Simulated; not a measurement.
The system is (KCl)2(NaI)2 [001] superlattice, started as rocksalt type, space group P4/nmm.

```cif
data_structure
_symmetry_space_group_name_H-M 'P 1'
_symmetry_Int_Tables_number 1
_cell_length_a 4.4656
_cell_length_b 4.4656
_cell_length_c 12.6860
_cell_angle_alpha 90.000
_cell_angle_beta 90.000
_cell_angle_gamma 90.000
_cell_volume 252.98
loop_
_atom_site_label
_atom_site_type_symbol
_atom_site_fract_x
_atom_site_fract_y
_atom_site_fract_z
_atom_site_occupancy
Cl1 Cl 0.50000 0.50000 0.99639 1
Cl2 Cl 0.00000 0.00000 0.25361 1
I3 I 0.50000 0.50000 0.50682 1
I4 I 0.00000 0.00000 0.74318 1
K5 K 0.00000 0.00000 0.00793 1
K6 K 0.50000 0.50000 0.24207 1
Na7 Na 0.00000 0.00000 0.48363 1
Na8 Na 0.50000 0.50000 0.76637 1
```

Computed with an electronic-structure code: DFT PBEsol, scalar-relativistic, plane waves, PAW. Run with cutoff 420 eV, 4×4×2 k-mesh, fixed occupations. With the field response the log warns that the k mesh is coarse for the force constants too, so the frequencies may not be converged. Spin-orbit coupling is left out, which can matter for the heavy elements here. The starting cell was built on a prototype and not taken from a measurement, so the phase need not exist.

Question: Give the static dielectric tensor (ions relaxed, fixed cell) at this level of theory.

With one main axis (tetragonal system), two principal values must be equal and the third, along that axis, is free. Polar modes add to the electronic screening, so the static value lies above ε∞ (2.91 on average), here by 3.60. The principal values of the static dielectric tensor (ions relaxed, fixed cell) are 6.40, 6.40 and 6.75.

Static dielectric tensor (ions relaxed, fixed cell):

```
6.40 0.00 0.00
0.00 6.40 0.00
0.00 0.00 6.75
```

Measured cost: 3.9 min on 8 threads of Arm Neoverse V2, shared host (DFPT phonons and Raman tensors, PBEsol, KNaICl, 8 atoms, k-mesh 4×4×2, cutoff 420 eV).

[Logs are printed without paths, hosts, clocks, repeated set-up lines and the standing remarks that a program may print on its own settings, such as how far it seeks lower states.]

[Hosts, paths, dates, database ids (printed as entryN), source tags and the programs' standing remarks are cut or masked in the printed files.]
